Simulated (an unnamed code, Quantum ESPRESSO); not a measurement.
# honeycomb ZnS, 1 layer: response to a perpendicular field, part 2 of 5

How does honeycomb ZnS, 1 layer respond to a gate-like field without added charge?

Quantum ESPRESSO 7.5; plane-wave DFT, RPBE, GBRV ultrasoft pseudopotentials made under PBE; geometry and cross-check by the unnamed code with PAW datasets.

So far. Step 2 (Geometry from the unnamed code): Little changed from the start: no atom moved by 0.005 Å and no cell edge by 0.1 %.

## (3) SCF with pw.x: no field

The zero-field run is the reference. tefield and dipfield are on already, so that all runs share k-points and boundary.

Level of this step: plane-wave DFT, RPBE, GBRV ultrasoft pseudopotentials made under PBE (Quantum ESPRESSO 7.5). input_dft overrides the functional of the files.

Contents of f0.in:

```
&control
  prefix = 'f0'
  outdir = './out'
  pseudo_dir = './pseudo'
  calculation = 'scf'
  tprnfor = .true.
  tefield = .true.
  dipfield = .true.
/
&system
  ibrav = 0
  nat = 2
  ntyp = 2
  ecutwfc = 40
  ecutrho = 200
  input_dft = 'rpbe'
  occupations = 'smearing'
  smearing = 'fd'
  degauss = 0.004
  edir = 3
  emaxpos = 0.97
  eopreg = 0.04
  eamp = 0.0
/
&electrons
  conv_thr = 1e-09
  mixing_beta = 0.4
  electron_maxstep = 120
  mixing_mode = 'plain'
/
ATOMIC_SPECIES
  S   32.0600  s_pbe_v1.4.uspp.F.UPF
  Zn  65.3800  zn_pbe_v1.uspp.F.UPF
CELL_PARAMETERS angstrom
  3.88819383050758 -0.00000000000000 0.00000000000000
  -1.94409691525379 3.36727463205749 -0.00000000000000
  0.00000000000000 0.00000000000000 17.00000000000000
ATOMIC_POSITIONS crystal
  S   0.666666666667 0.333333333333 0.500000043107
  Zn  0.333333333333 0.666666666667 0.499999956893
K_POINTS automatic
  12 12 1 0 0 0
```

The run is started by

```console
$ OMP_NUM_THREADS=1 mpirun -n 4 pw.x -nk 4 -in f0.in > f0.out
```

The log of the run:

```text
Program PWSCF v.7.5 starts
[citation notice left out]

     Parallel version (MPI & OpenMP), running on       4 processor cores
     Number of MPI processes:                 4
     Threads/MPI process:                     1

     MPI processes distributed on     1 nodes
[...]
Current dimensions of program PWSCF are:
     Max number of different atomic species (ntypx) = 10
     Max number of k-points (npk) =  40000
     Max angular momentum in pseudopotentials (lmaxx) =  4
     Presently no symmetry can be used with electric field

     IMPORTANT: XC functional enforced from input :
     Exchange-correlation= RPBE
                           (   1   4  44   4   0   0   0)
     Any further DFT definition will be discarded
     Please, verify this is what you really want

     K-points division:     npool     =       4
     Subspace diagonalization in iterative solution of the eigenvalue problem:
     a serial algorithm will be used

     G-vector sticks info
     --------------------
     sticks:   dense  smooth     PW     G-vecs:    dense   smooth      PW
     Sum         745     595    199                71929    51411    9439

     Using Slab Decomposition

     bravais-lattice index     =            0
     lattice parameter (alat)  =       7.3476  a.u.
     unit-cell volume          =    1502.0070 (a.u.)^3
     number of atoms/cell      =            2
     number of atomic types    =            2
     number of electrons       =        26.00
     number of Kohn-Sham states=           17
     kinetic-energy cutoff     =      40.0000  Ry
     charge density cutoff     =     200.0000  Ry
     scf convergence threshold =      1.0E-09
     mixing beta               =       0.4000
     number of iterations used =            8  plain     mixing
     Exchange-correlation= RPBE
                           (   1   4  44   4   0   0   0)

     celldm(1)=   7.347621  celldm(2)=   0.000000  celldm(3)=   0.000000
     celldm(4)=   0.000000  celldm(5)=   0.000000  celldm(6)=   0.000000

     crystal axes: (cart. coord. in units of alat)
               a(1) = (   1.000000  -0.000000   0.000000 )
               a(2) = (  -0.500000   0.866025  -0.000000 )
               a(3) = (   0.000000   0.000000   4.372210 )

     reciprocal axes: (cart. coord. in units 2 pi/alat)
               b(1) = (  1.000000  0.577350 -0.000000 )
               b(2) = (  0.000000  1.154701 -0.000000 )
               b(3) = (  0.000000  0.000000  0.228717 )

     PseudoPot. # 1 for S  read from file:
     ./pseudo/s_pbe_v1.4.uspp.F.UPF
     Pseudo is Ultrasoft + core correction, Zval =  6.0
     Generated by new atomic code, or converted to UPF format
     Using radial grid of  907 points,  6 beta functions with:
                l(1) =   0
                l(2) =   0
                l(3) =   1
                l(4) =   1
                l(5) =   2
                l(6) =   2
     Q(r) pseudized with  8 coefficients,  rinner =    1.300   1.300   1.300
                                                       1.300   1.300

     PseudoPot. # 2 for Zn read from file:
     ./pseudo/zn_pbe_v1.uspp.F.UPF
     Pseudo is Ultrasoft, Zval = 20.0
     Generated by new atomic code, or converted to UPF format
     Using radial grid of  943 points,  6 beta functions with:
                l(1) =   0
                l(2) =   0
                l(3) =   1
                l(4) =   1
                l(5) =   2
                l(6) =   2
     Q(r) pseudized with  8 coefficients,  rinner =    1.100   1.100   1.100
                                                       1.100   1.100

     atomic species   valence    mass     pseudopotential
     S                 6.00    32.06000     S ( 1.00)
     Zn               20.00    65.38000     Zn( 1.00)

     No symmetry found

   Cartesian axes

     site n.     atom                  positions (alat units)
         1        S      tau(   1) = (   0.5000000   0.2886751   2.1861052  )
         2        Zn     tau(   2) = (  -0.0000000   0.5773503   2.1861048  )

     number of k points=    74  Fermi-Dirac smearing, width (Ry)=  0.0040
                       cart. coord. in units 2pi/alat
        k(    1) = (   0.0000000   0.0000000   0.0000000), wk =   0.0138889
        k(    2) = (   0.0000000   0.0962250   0.0000000), wk =   0.0277778
        k(    3) = (   0.0000000   0.1924501   0.0000000), wk =   0.0277778
        k(    4) = (   0.0000000   0.2886751   0.0000000), wk =   0.0277778
        k(    5) = (   0.0000000   0.3849002   0.0000000), wk =   0.0277778
        k(    6) = (   0.0000000   0.4811252   0.0000000), wk =   0.0277778
        k(    7) = (   0.0000000  -0.5773503   0.0000000), wk =   0.0138889
        k(    8) = (   0.0833333   0.0481125   0.0000000), wk =   0.0277778
        k(    9) = (   0.0833333   0.1443376   0.0000000), wk =   0.0277778
        k(   10) = (   0.0833333   0.2405626   0.0000000), wk =   0.0277778
[...]
k(   74) = (  -0.5000000  -0.8660254   0.0000000), wk =   0.0138889

     Dense  grid:    71929 G-vectors     FFT dimensions: (  36,  36, 150)

     Smooth grid:    51411 G-vectors     FFT dimensions: (  30,  30, 135)

     Initial potential from superposition of free atoms

     starting charge      25.9998, renormalised to      26.0000

     negative rho (up, down):  6.482E-04 0.000E+00

     Adding external electric field

     Computed dipole along edir(3) :
        Dipole                0.0000 Ry au,          0.0000 Debye
        Dipole field          0.0000 Ry au,

        Potential amp.       -0.0000 Ry
        Total length         30.8403 bohr

     Starting wfcs are   17 randomized atomic wfcs

     Self-consistent Calculation

     iteration #  1     ecut=    40.00 Ry     beta= 0.40
     Davidson diagonalization with overlap
     ethr =  1.00E-02,  avg # of iterations =  6.6

     Threshold (ethr) on eigenvalues was too large:
     Diagonalizing with lowered threshold

     Davidson diagonalization with overlap
     ethr =  5.69E-04,  avg # of iterations =  2.0

     negative rho (up, down):  5.977E-04 0.000E+00

     Adding external electric field

     Computed dipole along edir(3) :
        Dipole               -0.0001 Ry au,         -0.0002 Debye
        Dipole field         -0.0000 Ry au,

        Potential amp.        0.0000 Ry
        Total length         30.8403 bohr

     total energy              =    -485.84122140 Ry
     estimated scf accuracy    <       0.15043747 Ry

     iteration #  2     ecut=    40.00 Ry     beta= 0.40
[...]
negative rho (up, down):  5.724E-04 0.000E+00

[...]
Dipole               -0.0000 Ry au,         -0.0001 Debye
[...]
total energy              =    -485.86717806 Ry
     estimated scf accuracy    <       0.01353468 Ry

     iteration #  3     ecut=    40.00 Ry     beta= 0.40
[...]
negative rho (up, down):  5.613E-04 0.000E+00

[...]
Dipole               -0.0000 Ry au,         -0.0000 Debye
[...]
total energy              =    -485.86881120 Ry
     estimated scf accuracy    <       0.00250195 Ry

     iteration #  4     ecut=    40.00 Ry     beta= 0.40
[...]
negative rho (up, down):  5.640E-04 0.000E+00

[...]
Dipole                0.0000 Ry au,          0.0001 Debye
[...]
total energy              =    -485.86894928 Ry
     estimated scf accuracy    <       0.00057973 Ry

     iteration #  5     ecut=    40.00 Ry     beta= 0.40
[...]
c_bands:  1 eigenvalues not converged
     c_bands:  1 eigenvalues not converged
[...]
negative rho (up, down):  5.571E-04 0.000E+00

[...]
Dipole               -0.0001 Ry au,         -0.0001 Debye
[...]
total energy              =    -485.86898302 Ry
     estimated scf accuracy    <       0.00000499 Ry

     iteration #  6     ecut=    40.00 Ry     beta= 0.40
[...]
negative rho (up, down):  5.535E-04 0.000E+00

[...]
Dipole                0.0000 Ry au,          0.0000 Debye
[...]
total energy              =    -485.86898660 Ry
     estimated scf accuracy    <       0.00000179 Ry

     iteration #  7     ecut=    40.00 Ry     beta= 0.40
[...]
negative rho (up, down):  5.517E-04 0.000E+00

[...]
Dipole               -0.0000 Ry au,         -0.0001 Debye
[...]
total energy              =    -485.86898696 Ry
     estimated scf accuracy    <       0.00000010 Ry

     iteration #  8     ecut=    40.00 Ry     beta= 0.40
[...]
negative rho (up, down):  5.510E-04 0.000E+00

[...]
Dipole                0.0000 Ry au,          0.0000 Debye
[...]
total energy              =    -485.86898700 Ry
     estimated scf accuracy    <       0.00000005 Ry

     iteration #  9     ecut=    40.00 Ry     beta= 0.40
[...]
negative rho (up, down):  5.504E-04 0.000E+00

[...]
Dipole               -0.0000 Ry au,         -0.0000 Debye
[...]
End of self-consistent calculation

          k = 0.0000 0.0000 0.0000 (  6467 PWs)   bands (ev):

  -128.4385 -82.6614 -82.5817 -82.5817 -15.8221  -9.9441  -9.9441  -9.3214
    -9.3214  -9.2140  -5.2987  -3.7530  -3.7530  -1.0868   1.4955   1.6741
     2.3000

          k = 0.0000 0.0962 0.0000 (  6461 PWs)   bands (ev):

  -128.4385 -82.6614 -82.5817 -82.5817 -15.7818  -9.9441  -9.9238  -9.3326
    -9.3226  -9.2111  -5.2293  -4.2240  -3.8731  -0.6704   1.6008   1.7299
     2.3942

          k = 0.0000 0.1925 0.0000 (  6439 PWs)   bands (ev):

  -128.4385 -82.6614 -82.5817 -82.5817 -15.6683  -9.9377  -9.8663  -9.3621
    -9.3258  -9.2032  -5.1568  -5.0321  -4.1795   0.0350   1.8563   1.8733
     2.6276

          k = 0.0000 0.2887 0.0000 (  6417 PWs)   bands (ev):

  -128.4385 -82.6614 -82.5817 -82.5817 -15.5043  -9.9093  -9.7829  -9.4000
    -9.3303  -9.1926  -6.1349  -4.7408  -4.5602   0.4856   1.8725   2.1996
     2.9876

          k = 0.0000 0.3849 0.0000 (  6413 PWs)   bands (ev):

  -128.4385 -82.6614 -82.5818 -82.5817 -15.3283  -9.8422  -9.6927  -9.4355
    -9.3347  -9.1812  -6.9992  -4.9116  -4.4139   0.5789   1.5873   2.7000
     3.6002

          k = 0.0000 0.4811 0.0000 (  6406 PWs)   bands (ev):

  -128.4385 -82.6614 -82.5818 -82.5817 -15.1906  -9.7445  -9.6216  -9.4602
    -9.3379  -9.1705  -7.6312  -5.1565  -4.1419   0.5293   1.2256   3.4406
     4.2783

[...]
the Fermi energy is    -2.3608 ev

!    total energy              =    -485.86898703 Ry
     estimated scf accuracy    <          3.0E-10 Ry
     smearing contrib. (-TS)   =      -0.00000000 Ry
     internal energy E=F+TS    =    -485.86898703 Ry

     The total energy is F=E-TS. E is the sum of the following terms:
     one-electron contribution =   -1236.57286226 Ry
     hartree contribution      =     615.49259854 Ry
     xc contribution           =     -50.80023241 Ry
     ewald contribution        =     186.01150910 Ry
     electric field correction =       0.00000000 Ry

     convergence has been achieved in   9 iterations

     negative rho (up, down):  5.504E-04 0.000E+00

     Forces acting on atoms (cartesian axes, Ry/au):

     atom    1 type  1   force =     0.00000165    0.00000257    0.00000461
     atom    2 type  2   force =    -0.00000165   -0.00000257   -0.00000461

     Total force =     0.000008     Total SCF correction =     0.000024
     SCF correction compared to forces is large: reduce conv_thr to get better values

[...]
=------------------------------------------------------------------------------=
   JOB DONE.
=------------------------------------------------------------------------------=
[...]
```

Numbers from this step:

- free energy: -6610.5843 eV
- Fermi energy: -2.361 eV
- dipole along the normal: 0 e·Å
- valence top, on the run's zero: -3.753 eV
- conduction bottom, on the run's zero: -1.087 eV
- gap by band count: 2.666 eV

The run needed 9 iterations to bring the estimated error under 1e-09 Ry.

## (4) Potential by pp.x

The vacuum level is read from the electrostatic potential (plot_num = 11), averaged over planes.

Contents of f0.pot.in:

```
&inputpp
  prefix = 'f0'
  outdir = './out'
  filplot = 'f0.pot.dat'
  plot_num = 11
/
```

The run is started by

```console
$ OMP_NUM_THREADS=1 mpirun -n 4 pp.x -in f0.pot.in > f0.pot.out
```

This step gave:

* slope of the potential above: 4.37e-5 eV/Å
* upper vacuum line continued to the top atoms, over the valence top: 5.930 eV
* slope of the potential below: -3.70e-5 eV/Å
* lower vacuum line continued to the bottom atoms, over the valence top: 5.930 eV
* vacuum level at the upper face over the valence top of the mesh: 5.931 eV
* vacuum level at the lower face over the valence top of the mesh: 5.931 eV

The vacuum is flat to 0.1 meV/Å, so its level is well defined. Inside the slab the curve depends on the local part of the pseudopotentials; only the vacuum level has a meaning of its own.

[end of part 2 of 5]

[Logs are printed without paths, hosts, clocks, repeated set-up lines and the standing remarks that a program may print on its own settings, such as how far it seeks lower states.]

[Hosts, paths, dates, database ids (printed as entryN), source tags and the programs' standing remarks are cut or masked in the printed files.]

[Maps of the electrostatic potential energy from the unnamed code leave out the sawtooth potential of an applied field or a dipole correction, so their vacuum need not be flat; planar profiles and work functions include it.]
